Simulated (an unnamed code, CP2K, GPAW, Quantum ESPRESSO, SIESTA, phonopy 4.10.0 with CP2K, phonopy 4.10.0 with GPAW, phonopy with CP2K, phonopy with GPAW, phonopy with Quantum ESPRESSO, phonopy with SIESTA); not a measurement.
# AgGeCl3 (Pm-3m): zone-centre modes from displaced atoms, part 2 of 3

Aim: the zone-centre modes of AgGeCl3 (Pm-3m) from the forces on displaced atoms, in more than one program.

Quantum ESPRESSO 7.5; DFT LDA, scalar-relativistic, plane waves, JTH PAW pseudopotentials (first level; the others are named where they enter).

So far, highest optical zone-centre mode (no LO-TO term) (cm⁻¹): step 5 (from forces to phonons, Quantum ESPRESSO LDA (own cell)) 185.

The structure was built from a prototype and need not be the compound's stable phase.

### 7. Forces on displaced atoms, GPAW LDA (own cell)

Level of this step: DFT LDA, scalar-relativistic, plane waves, GPAW PAW setups (GPAW).

Input file forces.py:

```python
import os
import numpy as np
from ase.io import read, write
from gpaw import GPAW, PW, FermiDirac
from glob import glob
from ase.parallel import parprint, world

def calculator(label):
    return GPAW(mode=PW(500), xc='LDA', kpts={'size': (8, 8, 8), 'gamma': True}, occupations=FermiDirac(0.1),
                convergence={'forces': 1e-4, 'density': 1e-7}, maxiter=200, txt=label + '.txt')

forces = []
for name in sorted(glob('POSCAR-*')):
    atoms = read(name, format='vasp')
    atoms.calc = calculator(name.replace('POSCAR', 'disp'))
    forces.append(atoms.get_forces())
    parprint(name, 'energy', round(atoms.get_potential_energy(), 6), 'eV  largest force', round(float(abs(forces[-1]).max()), 5), 'eV/A', flush=True)
if world.rank == 0:
    np.save('forces.npy', np.array(forces))
```

Input file POSCAR:

```
Ag Ge Cl
 1.0000000000000000
     4.9005974000000014    0.0000000000000000    0.0000000000000000
     0.0000000000000000    4.9005974000000014    0.0000000000000000
     0.0000000000000000    0.0000000000000000    4.9005974000000014
 Ag  Ge  Cl 
   1   1   3
Direct
  0.0000000000000000  0.0000000000000000  0.0000000000000000
  0.5000000000000000  0.5000000000000000  0.5000000000000000
  0.5000000000000000  0.5000000000000000  0.0000000000000000
  0.5000000000000000  0.0000000000000000  0.5000000000000000
  0.0000000000000000  0.5000000000000000  0.5000000000000000
```

Input file displace.py:

```python
import phonopy
from phonopy.interface.calculator import read_crystal_structure, write_supercells_with_displacements

cell, info = read_crystal_structure('POSCAR', interface_mode='vasp')
ph = phonopy.Phonopy(cell, supercell_matrix=[1, 1, 1], primitive_matrix='P')
ph.generate_displacements(distance=0.01)
write_supercells_with_displacements('vasp', ph.supercell, ph.supercells_with_displacements)
ph.save('phonopy_disp.yaml')
print(len(ph.supercells_with_displacements), 'displaced supercells of', len(ph.supercell), 'atoms')
```

Launch:

```console
$ python displace.py
$ mpirun -n 4 gpaw python forces.py
```

The program printed:

```text
POSCAR-001 energy -17.180794 eV  largest force 0.01218 eV/A
POSCAR-002 energy -17.180628 eV  largest force 0.02007 eV/A
POSCAR-003 energy -17.18063 eV  largest force 0.02745 eV/A
```

Numbers from this step:

```
net force left over, by displaced cell : 0, 0, 0 eV/Å
```

The largest force components lie between 0.012 and 0.027 eV/Å.

### 8. From forces to phonons, GPAW LDA (own cell)

Input file phonons.py:

```python
import numpy as np
import phonopy

ph = phonopy.load('phonopy_disp.yaml', produce_fc=False, is_nac=False)
f = np.load('forces.npy')
ph.forces = f - f.mean(axis=1, keepdims=True)
ph.produce_force_constants()
ph.symmetrize_force_constants()
ph.run_qpoints([[0, 0, 0]])
print('THz', np.round(ph.qpoints.frequencies[0], 3))
ph.set_irreps([0, 0, 0], degeneracy_tolerance=0.05)
ph.show_irreps()
```

Launch:

```console
$ python phonons.py
```

The program printed:

```text
THz [-2.387 -2.387 -2.387 -1.045 -1.045 -1.045 -0.     0.     0.     2.576
  2.576  2.576  5.757  5.757  5.757]

-------------------------------
  Irreducible representations
-------------------------------
q-point: [0. 0. 0.]
Point group: m-3m
Point group at q-point: m-3m

Original rotation matrices:

     1         2         3         4         5         6
 --------  --------  --------  --------  --------  --------
  1  0  0  -1  0  0   0 -1  0   0  1  0  -1  0  0   1  0  0
  0  1  0   0 -1  0   1  0  0  -1  0  0   0 -1  0   0  1  0
  0  0  1   0  0 -1   0  0  1   0  0 -1   0  0  1   0  0 -1

     7         8         9        10        11        12
 --------  --------  --------  --------  --------  --------
  0  1  0   0 -1  0   1  0  0  -1  0  0   0 -1  0   0  1  0
 -1  0  0   1  0  0   0 -1  0   0  1  0  -1  0  0   1  0  0
  0  0  1   0  0 -1   0  0 -1   0  0  1   0  0 -1   0  0  1

    13        14        15        16        17        18
 --------  --------  --------  --------  --------  --------
 -1  0  0   1  0  0   0  1  0   0 -1  0   0  0  1   0  0 -1
  0  1  0   0 -1  0   1  0  0  -1  0  0   1  0  0  -1  0  0
  0  0 -1   0  0  1   0  0 -1   0  0  1   0  1  0   0 -1  0

    19        20        21        22        23        24
 --------  --------  --------  --------  --------  --------
  0  0  1   0  0 -1   0  0  1   0  0 -1   0  0  1   0  0 -1
  0 -1  0   0  1  0  -1  0  0   1  0  0   0  1  0   0 -1  0
  1  0  0  -1  0  0   0 -1  0   0  1  0  -1  0  0   1  0  0

    25        26        27        28        29        30
 --------  --------  --------  --------  --------  --------
  0  0 -1   0  0  1   0  0 -1   0  0  1   0  0 -1   0  0  1
  1  0  0  -1  0  0   0 -1  0   0  1  0  -1  0  0   1  0  0
  0 -1  0   0  1  0  -1  0  0   1  0  0   0  1  0   0 -1  0

    31        32        33        34        35        36
 --------  --------  --------  --------  --------  --------
  0  0 -1   0  0  1   0  1  0   0 -1  0   1  0  0  -1  0  0
[...]
37        38        39        40        41        42
 --------  --------  --------  --------  --------  --------
[...]
43        44        45        46        47        48
 --------  --------  --------  --------  --------  --------
[...]
Transformation matrix:

 1.000  0.000  0.000
 0.000  1.000  0.000
 0.000  0.000  1.000

Rotation matrices after transformation matrix:

     E         i        C4        S4       C4^2       sgh
 --------  --------  --------  --------  --------  --------
[...]
C4        S4       C4^2       sgh       C2        sgd
 --------  --------  --------  --------  --------  --------
[...]
C4^2       sgh       C2        sgd       C3        S6
 --------  --------  --------  --------  --------  --------
[...]
C2        sgd       C3        S6        C4        S4
 --------  --------  --------  --------  --------  --------
[...]
C3        S6        C2        sgd       C3        S6
 --------  --------  --------  --------  --------  --------
[...]
C4        S4        C3        S6        C4        S4
 --------  --------  --------  --------  --------  --------
[...]
0  1  0   0 -1  0   0  0  1   0  0 -1   0  0  1   0  0 -1
  1  0  0  -1  0  0   1  0  0  -1  0  0   0 -1  0   0  1  0

    C3        S6        C2        sgd       C3        S6
 --------  --------  --------  --------  --------  --------
  0 -1  0   0  1  0  -1  0  0   1  0  0   0 -1  0   0  1  0
  0  0  1   0  0 -1   0  0  1   0  0 -1   0  0 -1   0  0  1
 -1  0  0   1  0  0   0  1  0   0 -1  0   1  0  0  -1  0  0

    C2        sgd       C3        S6        C4        S4
 --------  --------  --------  --------  --------  --------
 -1  0  0   1  0  0   0  1  0   0 -1  0   1  0  0  -1  0  0
  0  0 -1   0  0  1   0  0 -1   0  0  1   0  0 -1   0  0  1
  0 -1  0   0  1  0  -1  0  0   1  0  0   0  1  0   0 -1  0

Character table:

  1 (  -2.387): T1u
    ( 3,   0.0) ( 3, 180.0) ( 1,   0.0) ( 1, 180.0) ( 1, 180.0) ( 1,   0.0)
    ( 1,   0.0) ( 1, 180.0) ( 1, 180.0) ( 1,   0.0) ( 1, 180.0) ( 1,   0.0)
    ( 1, 180.0) ( 1,   0.0) ( 1, 180.0) ( 1,   0.0) ( 0,   0.0) ( 0,   0.0)
    ( 1, 180.0) ( 1,   0.0) ( 0,   0.0) ( 0,   0.0) ( 1,   0.0) ( 1, 180.0)
    ( 0,   0.0) ( 0,   0.0) ( 1, 180.0) ( 1,   0.0) ( 0,   0.0) ( 0,   0.0)
    ( 1,   0.0) ( 1, 180.0) ( 0,   0.0) ( 0,   0.0) ( 1,   0.0) ( 1, 180.0)
    ( 0,   0.0) ( 0,   0.0) ( 1, 180.0) ( 1,   0.0) ( 0,   0.0) ( 0,   0.0)
    ( 1, 180.0) ( 1,   0.0) ( 0,   0.0) ( 0,   0.0) ( 1,   0.0) ( 1, 180.0)

  4 (  -1.045): T2u
    ( 3,   0.0) ( 3, 180.0) ( 1, 180.0) ( 1,   0.0) ( 1, 180.0) ( 1,   0.0)
    ( 1, 180.0) ( 1,   0.0) ( 1, 180.0) ( 1,   0.0) ( 1,   0.0) ( 1, 180.0)
    ( 1, 180.0) ( 1,   0.0) ( 1,   0.0) ( 1, 180.0) ( 0,   0.0) ( 0,   0.0)
    ( 1,   0.0) ( 1, 180.0) ( 0,   0.0) ( 0,   0.0) ( 1, 180.0) ( 1,   0.0)
    ( 0,   0.0) ( 0,   0.0) ( 1,   0.0) ( 1, 180.0) ( 0,   0.0) ( 0,   0.0)
    ( 1, 180.0) ( 1,   0.0) ( 0,   0.0) ( 0,   0.0) ( 1, 180.0) ( 1,   0.0)
    ( 0,   0.0) ( 0,   0.0) ( 1,   0.0) ( 1, 180.0) ( 0,   0.0) ( 0,   0.0)
    ( 1,   0.0) ( 1, 180.0) ( 0,   0.0) ( 0,   0.0) ( 1, 180.0) ( 1,   0.0)

  7 (   0.000): T1u
[...]
10 (   2.576): T1u
[...]
13 (   5.757): T1u
    ( 3,   0.0) ( 3, 180.0) ( 1,   0.0) ( 1, 180.0) ( 1, 180.0) ( 1,   0.0)
    ( 1,   0.0) ( 1, 180.0) ( 1, 180.0) ( 1,   0.0) ( 1, 180.0) ( 1,   0.0)
    ( 1, 180.0) ( 1,   0.0) ( 1, 180.0) ( 1,   0.0) ( 0,   0.0) ( 0,   0.0)
    ( 1, 180.0) ( 1,   0.0) ( 0,   0.0) ( 0,   0.0) ( 1,   0.0) ( 1, 180.0)
    ( 0,   0.0) ( 0,   0.0) ( 1, 180.0) ( 1,   0.0) ( 0,   0.0) ( 0,   0.0)
    ( 1,   0.0) ( 1, 180.0) ( 0,   0.0) ( 0,   0.0) ( 1,   0.0) ( 1, 180.0)
    ( 0,   0.0) ( 0,   0.0) ( 1, 180.0) ( 1,   0.0) ( 0,   0.0) ( 0,   0.0)
    ( 1, 180.0) ( 1,   0.0) ( 0,   0.0) ( 0,   0.0) ( 1,   0.0) ( 1, 180.0)
```

Numbers from this step:

```yaml
highest_optical_zone_centre_mode_no_lo_to_term: 192.0 cm⁻¹
lowest_optical_zone_centre_mode: -79.62 cm⁻¹
```

No LO-TO term; unit eigenvectors of the mass-weighted matrix. The modes at Γ (shares of kinetic energy by element, %) (negative means imaginary):

```
mode  frequency (cm⁻¹)  symmetry  Ag %  Ge %  Cl %
   1             -79.6       T1u    56     2    42
   2             -79.6       T1u    56     2    42
   3             -79.6       T1u    56     2    42
   4             -34.9       T2u     0     0   100
   5             -34.9       T2u     0     0   100
   6             -34.9       T2u     0     0   100
   7               0.0       T1u    38    25    37
   8               0.0       T1u    38    25    37
   9               0.0       T1u    38    25    37
  10              85.9       T1u     6    64    29
  11              85.9       T1u     6    64    29
  12              85.9       T1u     6    64    29
  13             192.0       T1u     0     8    92
  14             192.0       T1u     0     8    92
  15             192.0       T1u     0     8    92
```

The highest optical mode goes from 185 cm⁻¹ in the first level to 192 cm⁻¹, in a cell 0.4 % smaller, which alone would push it that way.

### 9. The two compared: Quantum ESPRESSO LDA JTH PAW 50 (own cell) and GPAW LDA 500 (own cell)

Both runs label their modes, so like is set beside like.

Worked out from the results:

```yaml
root_mean_square_difference: 4.13 cm⁻¹
largest_difference: 6.75 cm⁻¹
```

Optical modes, paired by symmetry label. Frequencies side by side, by row:

```
q (reciprocal lattice)  mode  Quantum ESPRESSO LDA JTH PAW 50 (own cell) (cm⁻¹)  GPAW LDA 500 (own cell) (cm⁻¹)
                 0 0 0     1                                             -80.15                          -79.62
                 0 0 0     2                                             -80.15                          -79.62
                 0 0 0     3                                             -80.15                          -79.62
                 0 0 0     4                                             -37.85                          -34.87
                 0 0 0     5                                             -37.85                          -34.87
                 0 0 0     6                                             -37.85                          -34.87
                 0 0 0    10                                              82.24                           85.93
                 0 0 0    11                                              82.24                           85.93
                 0 0 0    12                                              82.24                           85.93
                 0 0 0    13                                              185.3                             192
                 0 0 0    14                                              185.3                             192
                 0 0 0    15                                              185.3                             192
```

The largest difference on the solved modes is 6.8 cm⁻¹, 3.6 % of the first level's highest frequency, on a mode that goes from 185 to 192 cm⁻¹.

### 10. Relaxing the cell, CP2K LDA DZVP-MOLOPT-SR-GTH

A level has its own equilibrium cell, which is sought here; levels that aren't relaxed below take the first one's cell. Gaussian orbitals (DZVP-MOLOPT-SR-GTH) carry the states and a plane-wave grid the density; both limit the forces.

This step: DFT LDA, Gaussian and plane waves, DZVP-MOLOPT-SR-GTH basis, GTH pseudopotentials (CP2K 2026.2).

Input file relax.py:

```python
import os
import numpy as np
from ase.io import read, write
from ase.units import Rydberg
from ase.calculators.cp2k import CP2K
from ase.constraints import FixSymmetry
from ase.optimize import BFGS
from ase.filters import FrechetCellFilter

INP = '''&FORCE_EVAL
 &DFT
  &XC
   &XC_FUNCTIONAL PADE
   &END
  &END
  &MGRID
   REL_CUTOFF 60
  &END
  &QS
   EPS_DEFAULT 1E-12
  &END
  &KPOINTS
   SCHEME MONKHORST-PACK 8 8 8
   GAMMA_CENTERED T
  &END
  &SCF
   EPS_SCF 2E-8
   SCF_GUESS ATOMIC
   ADDED_MOS 10
   &DIAGONALIZATION
   &END
   &MIXING
    METHOD BROYDEN_MIXING
    ALPHA 0.2
    NBUFFER 10
   &END
   &SMEAR
    METHOD FERMI_DIRAC
    ELECTRONIC_TEMPERATURE 1160
   &END
  &END
 &END
&END'''

def calculator(label):
    return CP2K(command='mpirun -n 4 cp2k.psmp -s', label=label, xc=None, basis_set='DZVP-MOLOPT-SR-GTH', basis_set_file='BASIS_MOLOPT',
                potential_file='GTH_POTENTIALS', pseudo_potential='GTH-PADE', cutoff=800 * Rydberg, max_scf=200,
                stress_tensor=True, print_level='MEDIUM', inp=INP)

atoms = read('POSCAR')
atoms.set_constraint(FixSymmetry(atoms, symprec=1e-3))
atoms.calc = calculator('relax')
opt = BFGS(FrechetCellFilter(atoms), trajectory='relax.traj')
if not opt.run(fmax=0.002, steps=80):
    raise RuntimeError('relaxation not converged')
print('cell', atoms.cell.cellpar().round(4), 'volume per atom', round(atoms.get_volume() / len(atoms), 4))
```

Input file POSCAR:

```
Ag Ge Cl
 1.0000000000000000
     4.9074174000000008    0.0000000000000000    0.0000000000000000
     0.0000000000000000    4.9074174000000008    0.0000000000000000
     0.0000000000000000    0.0000000000000000    4.9074174000000008
 Ag  Ge  Cl 
   1   1   3
Direct
  0.0000000000000000  0.0000000000000000  0.0000000000000000
  0.5000000000000000  0.5000000000000000  0.5000000000000000
  0.5000000000000000  0.5000000000000000  0.0000000000000000
  0.5000000000000000  0.0000000000000000  0.5000000000000000
  0.0000000000000000  0.5000000000000000  0.5000000000000000
```

Launch:

```console
$ python relax.py
```

The program printed:

```text
[clock times left out]
Step          Energy          fmax
BFGS:    0    -2338.755155        0.002883
BFGS:    1    -2338.755155        0.002749
BFGS:    2    -2338.755159        0.000002
cell [ 4.9083  4.9083  4.9083 90.     90.     90.    ] volume per atom 23.6494
```

Hardly anything moved in the relaxation; the energy changed by under 0.2 meV an atom.

Numbers from this step:

```yaml
volume_per_atom: 23.65 Å³
```

Its volume is 0.1 % above that of the first level.

### 11. Forces on displaced atoms, CP2K LDA DZVP-MOLOPT-SR-GTH (own cell)

Input file forces.py:

```python
import os
import numpy as np
from ase.io import read, write
from ase.units import Rydberg
from ase.calculators.cp2k import CP2K
from glob import glob

INP = '''&FORCE_EVAL
 &DFT
  &XC
   &XC_FUNCTIONAL PADE
   &END
  &END
  &MGRID
   REL_CUTOFF 60
  &END
  &QS
   EPS_DEFAULT 1E-12
  &END
  &KPOINTS
   SCHEME MONKHORST-PACK 8 8 8
   GAMMA_CENTERED T
  &END
  &SCF
   EPS_SCF 2E-8
   SCF_GUESS ATOMIC
   ADDED_MOS 10
   &DIAGONALIZATION
   &END
   &MIXING
    METHOD BROYDEN_MIXING
    ALPHA 0.2
    NBUFFER 10
   &END
   &SMEAR
    METHOD FERMI_DIRAC
    ELECTRONIC_TEMPERATURE 1160
   &END
  &END
 &END
&END'''

def calculator(label):
    return CP2K(command='mpirun -n 4 cp2k.psmp -s', label=label, xc=None, basis_set='DZVP-MOLOPT-SR-GTH', basis_set_file='BASIS_MOLOPT',
                potential_file='GTH_POTENTIALS', pseudo_potential='GTH-PADE', cutoff=800 * Rydberg, max_scf=200,
                stress_tensor=False, print_level='MEDIUM', inp=INP)

forces = []
for name in sorted(glob('POSCAR-*')):
    atoms = read(name, format='vasp')
    atoms.calc = calculator(name.replace('POSCAR', 'disp'))
    forces.append(atoms.get_forces())
    print(name, 'energy', round(atoms.get_potential_energy(), 6), 'eV  largest force', round(float(abs(forces[-1]).max()), 5), 'eV/A', flush=True)
    atoms.calc.close()
np.save('forces.npy', np.array(forces))
```

Input file POSCAR:

```
Ag Ge Cl
 1.0000000000000000
     4.9082879999999980    0.0000000000000000    0.0000000000000000
     0.0000000000000000    4.9082879999999980    0.0000000000000000
     0.0000000000000000    0.0000000000000000    4.9082879999999980
 Ag  Ge  Cl 
   1   1   3
Direct
  0.0000000000000000  0.0000000000000000  0.0000000000000000
  0.5000000000000000  0.5000000000000000  0.5000000000000000
  0.5000000000000000  0.5000000000000000  0.0000000000000000
  0.5000000000000000  0.0000000000000000  0.5000000000000000
  0.0000000000000000  0.5000000000000000  0.5000000000000000
```

displace.py is that of step 7.

Launch:

```console
$ python displace.py
$ python forces.py
```

The program printed:

```text
POSCAR-001 energy -2338.755218 eV  largest force 0.01197 eV/A
POSCAR-002 energy -2338.755115 eV  largest force 0.00881 eV/A
POSCAR-003 energy -2338.755079 eV  largest force 0.02208 eV/A
```

Worked out from the results:

- net force left over, by displaced cell: 1.00e-5, 0, 0 eV/Å

The largest force components lie between 0.0088 and 0.022 eV/Å.

### 12. Force constants by phonopy, CP2K LDA DZVP-MOLOPT-SR-GTH (own cell)

phonons.py is that of step 8.

Launch:

```console
$ python phonons.py
```

The program printed:

```text
THz [-2.493 -2.493 -2.493 -1.339 -1.339 -1.339 -0.     0.     0.     1.806
  1.806  1.806  5.259  5.259  5.259]

-------------------------------
  Irreducible representations
-------------------------------
q-point: [0. 0. 0.]
Point group: m-3m
Point group at q-point: m-3m

Original rotation matrices:

     1         2         3         4         5         6
 --------  --------  --------  --------  --------  --------
  1  0  0  -1  0  0   0 -1  0   0  1  0  -1  0  0   1  0  0
  0  1  0   0 -1  0   1  0  0  -1  0  0   0 -1  0   0  1  0
  0  0  1   0  0 -1   0  0  1   0  0 -1   0  0  1   0  0 -1

     7         8         9        10        11        12
 --------  --------  --------  --------  --------  --------
[...]
13        14        15        16        17        18
 --------  --------  --------  --------  --------  --------
[...]
37        38        39        40        41        42
[...]
43        44        45        46        47        48
[...]
Transformation matrix:

 1.000  0.000  0.000
 0.000  1.000  0.000
[...]
C2        sgd       C3        S6        C4        S4
[...]
C3        S6        C2        sgd       C3        S6
[...]
C4        S4        C3        S6        C4        S4
[...]
C3        S6        C2        sgd       C3        S6
 --------  --------  --------  --------  --------  --------
[...]
C2        sgd       C3        S6        C4        S4
 --------  --------  --------  --------  --------  --------
[...]
0  0 -1   0  0  1   0  0 -1   0  0  1   0  0 -1   0  0  1
  0 -1  0   0  1  0  -1  0  0   1  0  0   0  1  0   0 -1  0

Character table:

  1 (  -2.493): T1u
    ( 3,   0.0) ( 3, 180.0) ( 1,   0.0) ( 1, 180.0) ( 1, 180.0) ( 1,   0.0)
    ( 1,   0.0) ( 1, 180.0) ( 1, 180.0) ( 1,   0.0) ( 1, 180.0) ( 1,   0.0)
    ( 1, 180.0) ( 1,   0.0) ( 1, 180.0) ( 1,   0.0) ( 0,   0.0) ( 0,   0.0)
[...]
4 (  -1.339): T2u
[...]
7 (  -0.000): T1u
[...]
10 (   1.806): T1u
[...]
13 (   5.259): T1u
[...]
( 0,   0.0) ( 0,   0.0) ( 1, 180.0) ( 1,   0.0) ( 0,   0.0) ( 0,   0.0)
    ( 1, 180.0) ( 1,   0.0) ( 0,   0.0) ( 0,   0.0) ( 1,   0.0) ( 1, 180.0)
```

Worked out from the results:

- highest optical zone-centre mode (no LO-TO term): 175.4 cm⁻¹
- lowest optical zone-centre mode: -83.16 cm⁻¹

No LO-TO term; unit eigenvectors of the mass-weighted matrix. Modes at Γ, with each element's share of the kinetic energy (negative means imaginary):

```
mode  frequency (cm⁻¹)  symmetry  Ag %  Ge %  Cl %
   1             -83.2       T1u    51     0    49
   2             -83.2       T1u    51     0    49
   3             -83.2       T1u    51     0    49
   4             -44.7       T2u     0     0   100
   5             -44.7       T2u     0     0   100
   6             -44.7       T2u     0     0   100
   7               0.0       T1u    38    25    37
   8               0.0       T1u    38    25    37
   9               0.0       T1u    38    25    37
  10              60.2       T1u    12    72    16
  11              60.2       T1u    12    72    16
  12              60.2       T1u    12    72    16
  13             175.4       T1u     0     2    98
  14             175.4       T1u     0     2    98
  15             175.4       T1u     0     2    98
```

Displacements in mode 2 (-83.2 cm⁻¹), the largest set to 1:
```
Ag1  0.00  0.32  0.89
Ge2  0.00 -0.02 -0.05
Cl3  0.00 -0.36 -0.61
Cl4  0.00 -0.22 -1.00
Cl5  0.00 -0.36 -1.00
```

Displacements in mode 12 (60.2 cm⁻¹), the largest set to 1:
```
Ag1 -0.09 -0.33 -0.10
Ge2  0.26  1.00  0.30
Cl3 -0.12 -0.47 -0.03
Cl4 -0.12 -0.11 -0.14
Cl5 -0.03 -0.47 -0.14
```

The highest optical mode goes from 185 cm⁻¹ in the first level to 175 cm⁻¹, in a cell 0.1 % larger, far more than the cell should explain.

(Part 2 of 3 ends here.)

[Host names and launcher messages were left out of these logs when they were recorded.]

[Logs are printed without paths, hosts, clocks, repeated set-up lines and the standing remarks that a program may print on its own settings, such as how far it seeks lower states.]

[Hosts, paths, dates, database ids (printed as entryN), source tags and the programs' standing remarks are cut or masked in the printed files.]
